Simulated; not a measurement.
# The 2H-MoOS monolayer under a gate

Wanted: Fermi level and gate voltage of the 2H-MoOS monolayer as it is charged.

Main program and level: unnamed code; plane-wave DFT, PBE-D3(BJ), built-in PAW.

## 1. The structure

The cell holds 3 atoms: 1 S, 1 Mo and 1 O. Cell: a = 3.004 Å, b = 3.004 Å, c = 36.762 Å, α = 90.0°, β = 90.0°, γ = 120.0°. Vacuum lies along c.

## 2. Relaxing the slab

The starting cell is a guess, so the in-plane lattice and the atoms are relaxed first, with the slab cut off from its images along the normal.

Input file input.yaml:

```yaml
crystal:
  lattice:
    - [3.003852, 0.0, 0.0]
    - [-1.501926, 2.6014121412, 0.0]
    - [0.0, 0.0, 36.7618158932]
  atoms:
    - { symbol: S, position: [0.3333333333, 0.6666666667, 0.4610762441] }
    - { symbol: Mo, position: [0.0, 0.0, 0.5083815921] }
    - { symbol: O, position: [0.3333333333, 0.6666666667, 0.5389237559] }
  periodic: [true, true, false]
kpoints:
  mp_grid: { grid: [12, 12, 1] }
hamiltonian:
  xc: pbe
  dispersion: d3bj
scf:
  occupations: { method: fermi_dirac, width: 0.05 }
  convergence: { dr2_threshold: 1.0e-09 }
relax:
  f_tol: 0.004
  max_steps: 90
  cell: {}
output:
  write_potential: true
  write_density: true
  volumetric_format: npy
```

Launch:

```console
$ dft run input.yaml --threads 4 --pin off --max-ram 6144MiB --backend cpu --events-out ev --progress --plain --runs-dir out
```

Numbers of over 12 decimals in the logs are rounded to 6 here.

Output:

```text
Warning: relax.cell: scf.convergence.dr2_threshold = 1e-9 eV is looser than the 1.81349631353e-10 eV advised for a relaxation that steers and ends on the stress (1e-10 eV for each atom of the cell: 3, times the square of relax.cell.stress_2d_tol = 0.05 N/m over 12.9 Å (the atoms' height at the walk's start and 5 Å past either face), 3.887e-2 GPa, over a crystal's default 0.05). What an SCF threshold leaves in a stress goes as its square root, and in the free energy as the threshold itself, and one threshold admits the most on a small cell: [figures from the program's tests cut] Set scf.convergence.dr2_threshold to 1.81349631353e-10 eV or tighter. [rest of the remark cut]
Engine: dft, aarch64-unknown-linux-gnu
Pseudopotentials: kind: paw
Pseudopotential: S, paw, valence charge 6, recommended cutoff 420 eV (normal), S.paw
Pseudopotential: Mo, paw, valence charge 14, recommended cutoff 420 eV (normal), Mo.paw
Pseudopotential: O, paw, valence charge 6, recommended cutoff 420 eV (normal), O.paw
Functional definition: PBE
  parameter kappa = 0.804
  parameter beta = 0.066725
  exchange = pbe_x(kappa = kappa, mu = beta*pi^2/3)
  correlation = pbe_c(beta = beta)
Crystal: 3 atoms, lattice volume = 287.266 Å³
Basis set: ecut = 420 eV, 5439 PW (Γ), exchange–correlation on 48×48×500 points (8 copies of the dense FFT grid, shifted against one another)
Bands: 17, of which v1, the nominal top of the filled ones, is band 13 counted from 1 (12 counted from 0)
Symmetry: 6 space group operations
Space group: P3m1 (ITA 156), of the structure as read, at distance tolerance 6.6e-5 Å
k-points: 19 of 144 (time reversal used)
Non-local potential: S, projectors of the file, l = 0: 2, l = 1: 2, l = 2: 2
Non-local potential: Mo, projectors of the file, l = 0: 3, l = 1: 2, l = 2: 2, l = 3: 1
Non-local potential: O, projectors of the file, l = 0: 2, l = 1: 2, l = 2: 1
PAW form: soft (Blöchl's): semilocal exchange-correlation on the pseudo side does not see the compensation charge
PAW one-centre angular grid: S, 110 points (default); XC on 64 Gauss nodes
PAW one-centre angular grid: Mo, 590 points (default); XC on 64 Gauss nodes
PAW one-centre angular grid: O, 110 points (default); XC on 64 Gauss nodes
Initial density: superposition of atomic densities (neutral atoms: chi_scale 0, normalization atom), corrected by the library's trained network
Initial wavefunctions: pseudopotential atomic-orbital guess
Functional: x = pbe(κ = 0.804, μ = 0.219515), c = pbe(β = 0.066725)
SCF iter   1: F=—  HF=-6427.547176 eV  |F-HF|=—  |Δ(HF+E_count)|=         —  Δρ=3.84e-3  dr2=3.45e-2  ethr=1.77e-3  ⟨swp⟩=16.4  Hψ=3436  notcnv=0
preconditioner: auto → Resta (q_TF=auto, 1.828 Å⁻¹)  ε∞=2.1  [insulator: Δε(μ)=1.005 eV  Ē_g=9.052 eV  σ=0.050 eV  W_gap=1.00  n_scr=20 (ndim 8)  ℏωp=9.3 eV  f_vac=0.825  D(μ)=0.00/eV (n_scr^D=0)  ε∞_Penn≈2.1  vacuum switching on, ρ_ref=5.9e-3 e/Å³]
SCF iter   2: F=—  HF=-6427.546214 eV  |F-HF|=—  |Δ(HF+E_count)|=   9.63e-4  Δρ=2.19e-3  dr2=1.34e-2  ethr=1.33e-4  ⟨swp⟩=3.9  Hψ=941  notcnv=0
SCF iter   3: F=—  HF=-6427.550579 eV  |F-HF|=—  |Δ(HF+E_count)|=   4.36e-3  Δρ=1.88e-3  dr2=4.50e-2  ethr=5.15e-5  ⟨swp⟩=3.5  Hψ=783  notcnv=0  recentre
SCF iter   4: F=—  HF=-6427.547276 eV  |F-HF|=—  |Δ(HF+E_count)|=   3.30e-3  Δρ=7.77e-4  dr2=3.85e-3  ethr=5.15e-5  ⟨swp⟩=2.7  Hψ=536  notcnv=0
SCF iter   5: F=—  HF=-6427.547179 eV  |F-HF|=—  |Δ(HF+E_count)|=   9.71e-5  Δρ=3.56e-4  dr2=3.42e-4  ethr=1.48e-5  ⟨swp⟩=2.6  Hψ=553  notcnv=0
SCF iter   6: F=—  HF=-6427.547236 eV  |F-HF|=—  |Δ(HF+E_count)|=   5.75e-5  Δρ=9.18e-5  dr2=1.92e-5  ethr=1.31e-6  ⟨swp⟩=3.4  Hψ=729  notcnv=0
SCF iter   7: F=—  HF=-6427.547254 eV  |F-HF|=—  |Δ(HF+E_count)|=   1.84e-5  Δρ=4.16e-5  dr2=4.86e-6  ethr=7.40e-8  ⟨swp⟩=3.7  Hψ=793  notcnv=0
SCF iter   8: F=—  HF=-6427.547253 eV  |F-HF|=—  |Δ(HF+E_count)|=   1.59e-6  Δρ=1.26e-5  dr2=3.47e-7  ethr=1.87e-8  ⟨swp⟩=2.4  Hψ=514  notcnv=0
SCF iter   9: F=—  HF=-6427.547218 eV  |F-HF|=—  |Δ(HF+E_count)|=   3.48e-5  Δρ=3.08e-6  dr2=2.70e-8  ethr=1.34e-9  ⟨swp⟩=3.1  Hψ=724  notcnv=0
SCF iter  10: F=-6427.547218 eV  HF=-6427.547218 eV  |F-HF|=6.37e-11  |Δ(HF+E_count)|=   2.45e-9  Δρ=4.26e-7  dr2=4.88e-10  ethr=3.85e-12  ⟨swp⟩=11.7  Hψ=3294  notcnv=0
SCF 1 converged in 10 iterations: F = -6427.547218 eV  dr2 = 4.88e-10
  greatest PAW one-centre occupation: 0.998 electrons in one spin orbital (limit 2), on the Mo atom at site 1 (counted from 0), in its partial waves of l = 0
relax step   1: F+E_penalty+E_count = -6427.54721806 eV  Δ(F+E_penalty+E_count) = +0.000e0 eV  max|allowed force component| = 2.085e0 eV/Å  Δτ_max = 0.0000 Å  P = -3.086 N/m  Ω = 287.266 Å³  fix = [c, alpha, beta]  reactions: c -0.000 N/m  (10 SCF iters, accepted)
Crystal: 3 atoms, lattice volume = 283.971 Å³
Basis set: ecut = 420 eV, 5391 PW (Γ), exchange–correlation on 48×48×500 points (8 copies of the dense FFT grid, shifted against one another)
Initial density: handed on by an earlier stage of this run
Initial wavefunctions: those handed on with the density
iter 1 solved again at ethr=8.93e-5 eV; its pass at ethr=3.10e-3 eV (dr2=2.32e-2 eV) is discarded
SCF iter   1: F=—  HF=-6427.660920 eV  |F-HF|=—  |Δ(HF+E_count)|=         —  Δρ=3.63e-3  dr2=2.78e-2  ethr=8.93e-5  ⟨swp⟩=3.5  Hψ=3484  notcnv=0
eigensolver tolerance schedule calibrated: the retry pair's looser diagonalisation under-reported the residual by θ = 0.17 (0.11/decade); ethr = c·dr2/N_el runs at the constant in force after the calibration composes with the one it found (an armed cap, an earlier calibration), c = 8.6e-2
preconditioner: auto → Resta (q_TF=auto, 1.832 Å⁻¹)  ε∞=2.0  [insulator: Δε(μ)=1.090 eV  Ē_g=9.394 eV  σ=0.050 eV  W_gap=1.00  n_scr=20 (ndim 8)  ℏωp=9.3 eV  f_vac=0.829  D(μ)=0.00/eV (n_scr^D=0)  ε∞_Penn≈2.0  vacuum switching on, ρ_ref=6.4e-3 e/Å³]
SCF iter   2: F=—  HF=-6427.659022 eV  |F-HF|=—  |Δ(HF+E_count)|=   1.90e-3  Δρ=2.12e-3  dr2=2.64e-2  ethr=8.93e-5  ⟨swp⟩=3.4  Hψ=608  notcnv=0
SCF iter   3: F=—  HF=-6427.659744 eV  |F-HF|=—  |Δ(HF+E_count)|=   7.22e-4  Δρ=1.70e-3  dr2=3.49e-2  ethr=8.69e-5  ⟨swp⟩=3.2  Hψ=644  notcnv=0
SCF iter   4: F=—  HF=-6427.656571 eV  |F-HF|=—  |Δ(HF+E_count)|=   3.17e-3  Δρ=4.55e-4  dr2=5.31e-4  ethr=8.69e-5  ⟨swp⟩=2.3  Hψ=563  notcnv=0
SCF iter   5: F=—  HF=-6427.656684 eV  |F-HF|=—  |Δ(HF+E_count)|=   1.13e-4  Δρ=2.36e-4  dr2=1.10e-4  ethr=1.75e-6  ⟨swp⟩=3.4  Hψ=751  notcnv=0
SCF iter   6: F=—  HF=-6427.656670 eV  |F-HF|=—  |Δ(HF+E_count)|=   1.45e-5  Δρ=6.22e-5  dr2=1.55e-5  ethr=3.61e-7  ⟨swp⟩=3.1  Hψ=651  notcnv=0
[...]
preconditioner: auto → Resta (q_TF=auto, 1.834 Å⁻¹)  ε∞=2.0  [insulator: Δε(μ)=1.268 eV  Ē_g=9.327 eV  σ=0.050 eV  W_gap=1.00  n_scr=20 (ndim 8)  ℏωp=9.4 eV  f_vac=0.826  D(μ)=0.00/eV (n_scr^D=0)  ε∞_Penn≈2.0  vacuum switching on, ρ_ref=6.3e-3 e/Å³]
SCF iter   2: F=—  HF=-6427.670586 eV  |F-HF|=—  |Δ(HF+E_count)|=   5.96e-4  Δρ=7.49e-4  dr2=1.01e-3  ethr=1.28e-5  ⟨swp⟩=2.8  Hψ=493  notcnv=0
SCF iter   3: F=—  HF=-6427.670629 eV  |F-HF|=—  |Δ(HF+E_count)|=   4.30e-5  Δρ=6.16e-4  dr2=1.41e-3  ethr=3.87e-6  ⟨swp⟩=2.9  Hψ=618  notcnv=0
SCF iter   4: F=—  HF=-6427.670442 eV  |F-HF|=—  |Δ(HF+E_count)|=   1.87e-4  Δρ=1.22e-4  dr2=1.18e-4  ethr=3.87e-6  ⟨swp⟩=3.2  Hψ=536  notcnv=0
SCF iter   5: F=—  HF=-6427.670438 eV  |F-HF|=—  |Δ(HF+E_count)|=   3.45e-6  Δρ=8.19e-5  dr2=4.71e-5  ethr=4.55e-7  ⟨swp⟩=3.3  Hψ=561  notcnv=0
SCF iter   6: F=—  HF=-6427.670439 eV  |F-HF|=—  |Δ(HF+E_count)|=   6.06e-7  Δρ=4.13e-5  dr2=1.20e-5  ethr=1.81e-7  ⟨swp⟩=1.5  Hψ=359  notcnv=0
SCF iter   7: F=—  HF=-6427.670440 eV  |F-HF|=—  |Δ(HF+E_count)|=   8.87e-7  Δρ=8.28e-6  dr2=1.35e-7  ethr=4.60e-8  ⟨swp⟩=3.1  Hψ=575  notcnv=0
SCF iter   8: F=—  HF=-6427.670400 eV  |F-HF|=—  |Δ(HF+E_count)|=   4.00e-5  Δρ=2.36e-6  dr2=2.61e-8  ethr=5.17e-10  ⟨swp⟩=4.1  Hψ=811  notcnv=0
SCF iter   9: F=—  HF=-6427.670400 eV  |F-HF|=—  |Δ(HF+E_count)|=   4.21e-9  Δρ=1.03e-6  dr2=1.04e-8  ethr=1.00e-10  ⟨swp⟩=2.9  Hψ=587  notcnv=0
SCF iter  10: F=-6427.670400 eV  HF=-6427.670400 eV  |F-HF|=9.28e-11  |Δ(HF+E_count)|=   1.45e-9  Δρ=2.00e-7  dr2=1.30e-10  ethr=3.85e-12  ⟨swp⟩=11.9  Hψ=3208  notcnv=0
SCF 3 converged in 10 iterations: F = -6427.670400 eV  dr2 = 1.30e-10
relax step   3: F+E_penalty+E_count = -6427.67039971 eV  Δ(F+E_penalty+E_count) = -1.373e-2 eV  max|allowed force component| = 1.452e-1 eV/Å  Δτ_max = 0.0343 Å  P = +0.085 N/m  Ω = 282.179 Å³  energy of the carried Pulay correction = +1.393e-3 eV  fix = [c, alpha, beta]  reactions: c +0.000 N/m  (10 SCF iters, accepted)
[...]
relax step   4: F+E_penalty+E_count = -6427.67114951 eV  Δ(F+E_penalty+E_count) = -7.498e-4 eV  max|allowed force component| = 5.073e-2 eV/Å  Δτ_max = 0.0074 Å  P = +0.084 N/m  Ω = 282.829 Å³  energy of the carried Pulay correction = +1.214e-3 eV  fix = [c, alpha, beta]  reactions: c +0.000 N/m  (9 SCF iters, accepted)
[...]
relax step   5: F+E_penalty+E_count = -6427.67113744 eV  Δ(F+E_penalty+E_count) = +1.207e-5 eV  max|allowed force component| = 5.000e-3 eV/Å  Δτ_max = 0.0009 Å  P = -0.032 N/m  Ω = 283.043 Å³  energy of the carried Pulay correction = +1.155e-3 eV  fix = [c, alpha, beta]  reactions: c -0.000 N/m  (7 SCF iters, accepted)
[...]
relax step   6: F+E_penalty+E_count = -6427.67116006 eV  Δ(F+E_penalty+E_count) = -2.262e-5 eV  max|allowed force component| = 1.888e-3 eV/Å  Δτ_max = 0.0001 Å  P = +0.007 N/m  Ω = 282.967 Å³  energy of the carried Pulay correction = +1.176e-3 eV  fix = [c, alpha, beta]  reactions: c +0.000 N/m  (6 SCF iters, accepted)
Basis set: ecut = 420 eV, 5391 PW (Γ), exchange–correlation on 40×40×500 points (8 copies of the dense FFT grid, shifted against one another)
Initial wavefunctions: pseudopotential atomic-orbital guess (no wavefunctions were taken with the density)
iter 1 solved again at ethr=2.17e-7 eV; its pass at ethr=3.10e-3 eV (dr2=5.64e-5 eV) is discarded
SCF iter   1: F=—  HF=-6427.670153 eV  |F-HF|=—  |Δ(HF+E_count)|=         —  Δρ=3.36e-5  dr2=5.24e-7  ethr=2.17e-7  ⟨swp⟩=6.8  Hψ=5245  notcnv=0
SCF iter   2: F=—  HF=-6427.670122 eV  |F-HF|=—  |Δ(HF+E_count)|=   3.07e-5  Δρ=1.80e-5  dr2=6.64e-7  ethr=2.01e-9  ⟨swp⟩=3.5  Hψ=768  notcnv=0
SCF iter   3: F=—  HF=-6427.670122 eV  |F-HF|=—  |Δ(HF+E_count)|=   1.06e-7  Δρ=1.31e-5  dr2=6.43e-7  ethr=2.01e-9  ⟨swp⟩=2.8  Hψ=536  notcnv=0
SCF iter   4: F=—  HF=-6427.670122 eV  |F-HF|=—  |Δ(HF+E_count)|=   1.03e-8  Δρ=4.03e-6  dr2=1.13e-7  ethr=2.01e-9  ⟨swp⟩=2.9  Hψ=505  notcnv=0
SCF iter   5: F=—  HF=-6427.670122 eV  |F-HF|=—  |Δ(HF+E_count)|=   1.61e-9  Δρ=1.64e-6  dr2=3.20e-9  ethr=4.36e-10  ⟨swp⟩=2.8  Hψ=528  notcnv=0
SCF iter   6: F=-6427.670122 eV  HF=-6427.670122 eV  |F-HF|=1.66e-10  |Δ(HF+E_count)|=   1.12e-9  Δρ=4.89e-7  dr2=2.22e-10  ethr=3.85e-12  ⟨swp⟩=16.8  Hψ=3302  notcnv=0
SCF 7 converged in 6 iterations: F = -6427.670122 eV  dr2 = 2.22e-10
relax step   7: F+E_penalty+E_count = -6427.67012240 eV  Δ(F+E_penalty+E_count) = +1.038e-3 eV  max|allowed force component| = 1.903e-3 eV/Å  Δτ_max = 0.0000 Å  P = -0.020 N/m  Ω = 282.967 Å³  fix = [c, alpha, beta]  reactions: c -0.000 N/m  stress off target by 2.00e-2 N/m on what of the cell is left free  SCF on the basis re-selected at this cell (its energy is not comparable with the rows above)  (6 SCF iters)
basis re-selected at this cell: Δ(F+E_penalty+E_count) = +1.038e-3 eV, ΔP = -0.027 N/m vs the last step (what re-selecting the basis moved, of the pressure what is left beyond the Pulay correction that the steps carried, after the strain that the cell walked since its last selection, with what the two solves' SCF thresholds leave and, on support functions, any second-order correction that the steps lacked; it is no measure of the basis error at this ecutwfc). The dense FFT grid was sized anew with the basis: this SCF ran on 20×20×250 points, the steps before it on 24×24×250, so part of this shift can come from that change (see relax.cell in the input reference). [rest of the remark cut]
SCF converged after 6 iterations
Free energy (F): -6427.670122 eV
Harris-Foulkes:  -6427.670122 eV  (|F-HF|=1.66e-10)
Internal energy: -6427.670122 eV  (E = F + TS)
E sigma→0 (E₀):  -6427.670122 eV
Entropy (-TS):   -0.000000 eV (-0.000 meV/atom)
Fermi energy:    -5.245436 eV
--- Per-component energies (eV) ---
  E_band       = -610.638477
  E_kinetic    = 723.059304
  E_local      = -64698.954035  (includes V_loc(G=0)·N_el)
  E_nonlocal   = 217.841840
  E_hartree    = 31870.830157
  E_xc         = -354.793996
  E_vxc        = -411.171427  (∫ρ·V_xc dr)
  E_paw        = -3958.507703  (= ΣΔE_a)
  E_vpaw       = -183.076652  (= ΣTr[D̂ρ^β])
  E_aug_tail   = 0.002468  (compensation charges beyond the density's cutoff)
  E_ewald      = 29773.572362
  E_disp       = -0.720522  (pairwise vdW)
  E_smearing   = -0.000000  (= −TS)
  E_closure    = -0.000000  (closes the sum)
  Σ components = -6427.670122   (vs F -6427.670122, Δ=0.00e0)
--- Forces (eV/Å), atoms counted from 1 ---
  atom   1  S     -0.00000000    -0.00000000    -0.00190301
  atom   2  Mo     0.00000000    -0.00000000     0.00175823
  atom   3  O      0.00000000    -0.00000000     0.00014397
  max |Σ_I F_I| component: 8.13e-7 eV/Å
--- 2D stress c σ (N/m, compression-positive) ---
       -0.020005       0.000000      -0.000000
        0.000000      -0.020005       0.000000
       -0.000000       0.000000      -0.000000
  P = ½ c Tr σ = -0.0200 N/m
--- Band table (eV; the first three rows and the last of 19) ---
  k-point 0: bands = [... 9 lower, -9.0979, -7.9702, -7.9702, -5.8342, -3.7215, -3.7215, -3.1006, -3.1006]
  k-point 1: bands = [... 9 lower, -9.1267, -8.1225, -8.0755, -5.9558, -3.7772, -3.6786, -3.3393, -3.0402]
  k-point 2: bands = [... 9 lower, -9.4566, -8.3480, -8.2643, -6.3709, -3.9826, -3.7237, -3.4464, -2.7396]
  k-point 18: bands = [... 9 lower, -10.5662, -9.6189, -8.8626, -6.8311, -4.6378, -3.0119, -2.4394, -1.7221]
  the weakly bound empty levels are not read free of the cell's end (no_gap_told)
--- Relaxed structure (6 steps of the walk, 6 accepted, 1 SCFs on fresh bases) ---
  F+E_penalty+E_count = -6427.67012240 eV   max|allowed force component| = 1.903e-3 eV/Å   (the final SCF, on the basis selected at the relaxed cell)
  cell:  # Å, volume = 282.9674 Å³
    - [2.981291, 0.0, 0]
    - [-1.490646, 2.581874, 0]
    - [0, 0, 36.7618158932]
  atoms:
    - { symbol: S, position: [0.333333, 0.666667, 0.462766] }
    - { symbol: Mo, position: [-1.967970696603696e-18, -3.7007434155248937e-17, 0.507127] }
    - { symbol: O, position: [0.333333, 0.666667, 0.538488] }
```

Run time: 23 s. Hardware: 4 threads of Arm Neoverse V1, shared host; peak memory 0.56 GiB.

Relaxation path:

| step | energy less that of the first step (eV) | largest force component (eV/Å) | volume (Å³) |
| --- | --- | --- | --- |
| 1 | 0.0000 | 2.0851 | 287.27 |
| 2 | -0.1095 | 0.7630 | 283.97 |
| 3 | -0.1232 | 0.1452 | 282.18 |
| 4 | -0.1239 | 0.0507 | 282.83 |
| 5 | -0.1239 | 0.0050 | 283.04 |
| 6 | -0.1239 | 0.0019 | 282.97 |
| 7* | -0.1229 | 0.0019 | 282.97 |

Relaxation steps marked * repeat the geometry before them on a plane-wave basis chosen anew for their cell, so energy and pressure can jump there.

Forces are held to the 6 operations that the run works with; a distortion that breaks them can't arise in this run.

| cell as run | before | after | change |
| --- | --- | --- | --- |
| a (Å) | 3.004 | 2.981 | -0.8 % |
| b (Å) | 3.004 | 2.981 | -0.8 % |

The atoms that moved most (Å, along periodic axes as changes of fractional coordinates times the final cell, across vacuum about the mean position):

| atom | dx | dy | dz | length |
| --- | --- | --- | --- | --- |
| S1 | 0.000 | 0.000 | 0.062 | 0.062 |
| Mo2 | 0.000 | 0.000 | -0.046 | 0.046 |
| O3 | 0.000 | 0.000 | -0.016 | 0.016 |

The relaxed structure:

```cif
data_structure
_symmetry_space_group_name_H-M 'P 1'
_symmetry_Int_Tables_number 1
_cell_length_a 2.9813
_cell_length_b 2.9813
_cell_length_c 36.7618
_cell_angle_alpha 90.000
_cell_angle_beta 90.000
_cell_angle_gamma 120.000
_cell_volume 282.97
loop_
_atom_site_label
_atom_site_type_symbol
_atom_site_fract_x
_atom_site_fract_y
_atom_site_fract_z
_atom_site_occupancy
S1 S 0.33333 0.66667 0.46277 1
Mo2 Mo 0.00000 0.00000 0.50713 1
O3 O 0.33333 0.66667 0.53849 1
```

The lattice constant a goes from 3.004 to 2.981 Å.

[end of part 1 of 4]

[Logs are printed without paths, hosts, clocks, repeated set-up lines and the standing remarks that a program may print on its own settings, such as how far it seeks lower states.]

[Hosts, paths, dates, database ids (printed as entryN), source tags and the programs' standing remarks are cut or masked in the printed files.]

[Maps of the electrostatic potential energy from the program leave out the sawtooth potential of an applied field or a dipole correction, so their vacuum need not be flat; planar profiles and work functions include it.]
